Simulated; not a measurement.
**Localised basis functions on random rock-salt (Na, Li, K)Cl solid solution (64 atoms)**

The cell holds 64 atoms: 10 Na, 32 Cl, 11 Li and 11 K. Its edges and angles: a = 11.382 Å, b = 11.382 Å, c = 11.382 Å, α = 90.0°, β = 90.0°, γ = 90.0°. It derives from NaCl and LiCl and KCl. rock-salt lattice (a = 5.691 A, the mean of the end members), 2 x 2 x 2 cells, metal sites filled at random with 10 Na, 11 Li, 11 K; then minimised and run for 3 ps at 250 K (NVT) with a classical potential, last frame taken.

| Quantity | Value |
| --- | --- |
| method | Kohn-Sham DFT, PBE, PAW (set soft_2), plane waves (and 3 further levels or steps) |
| program | unnamed code |
| settings of one run | cutoff 420 eV, 1×1×1 k-mesh, Gaussian occupations, smearing width 0.025 eV, threads 8, repeats 1×1×1 |
| cost | 11 runs, 9.4 min in all on 8 threads of Arm Neoverse V2, shared host (the runs of this entry) |
| notes | One k-point samples the zone, so gaps and level spacings can miss the band edges. The host structure and its lattice constant were typed by rule, without a check against the phase diagram. |
| free energy per atom | -1073.2722 eV/atom |
| density | 2.107 g/cm³ |
| pressure | 1.974 GPa |
| r.m.s. force component | 0.1759 eV/Å |
| spacing of highest filled and lowest empty level | 4.102 eV |
| wall time of the 11 DFT runs | 9.4 min |

Against plane waves at 750 eV, the forces differ by 1.3 meV/Å (0.72 %) with support functions medium, and by 0.092 meV/Å in the closest run (support functions high). At 64 atoms the fastest of the runs at a preset level, support functions low, takes 3.0 times the time of plane waves, in 10 SCF cycles against 7.

[Hosts, paths, dates, database ids (printed as entryN), source tags and the programs' standing remarks are cut or masked in the printed files.]
